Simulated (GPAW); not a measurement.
# Calculated records

Some values are withheld and marked by numbers in brackets.

```
Quasiparticle gap of GeS (puckered monolayer (GeS type)) in GPAW
1.0
     3.93106    0.00000    0.00000
     0.00000    3.71953    0.00000
     0.00000    0.00000   13.20000
Ge S
2 2
Direct
  0.08775 0.00000 0.59092
  0.58775 0.50000 0.40908
  0.51221 0.50000 0.58704
  0.01221 0.00000 0.41296
# method: DFT, LDA, plane waves, PAW (and 1 further level or step)
# program: GPAW 26.7.0
# settings of one run: cutoff 550 eV, GPAW PAW setups 1.2.1 data release, 8×8×1 k-mesh
# cost: 4 runs, 6.9 min in all on 4 MPI ranks of Arm Neoverse V1, shared host (the runs of this entry)
# notes: Values taken over the cell’s volume include its vacuum. The start is a generated structure, not a measured one. Limits: no spin-orbit coupling. Only 2 of the mesh’s irreducible points were corrected, so a valley elsewhere could overtake. Bands and cutoff are finite, so the gap is not at the basis limit. The miss can reach some tenths of an eV and take either sign; the mesh is an error of its own. Mesh or cutoff lie under what a gap needs, so these runs test behaviour and cost; their gaps are not to be quoted.
# LDA gap: [2]
# G0W0 gap on the mesh: 2.00 eV
# G0W0 gap over the zone (rigid shift): [1]
# GW settings: 6×6×1 mesh, 94 bands, screening to 36 eV, full frequency, Hilbert transform
# known limits: not at the basis limit; no spin-orbit coupling
```

Q: Give the missing entries.

[1] G0W0 gap over the zone (rigid shift) (GeS (puckered monolayer (GeS type))): 1.65 eV. The mesh misses the band edges by 0.35 eV in all; a rigid shift gives 1.65 eV for the zone.
[2] LDA gap (GeS (puckered monolayer (GeS type))): 1.15 eV, indirect. A denser mesh or path gives a starting gap of 1.15 eV: the GW mesh misses a band edge, so its gaps are not the fundamental one.

[Paths, hosts, dates, memory and timing lines, banners, echoed tables and standing remarks are left out of the program output.]

[Logs are printed without paths, hosts, clocks, repeated set-up lines and the standing remarks that a program may print on its own settings, such as how far it seeks lower states.]

[Runs of the session that timed out or met a known fault of the program may be left out.]

[Hosts, paths, dates, database ids (printed as entryN), source tags and the programs' standing remarks are cut or masked in the printed files.]
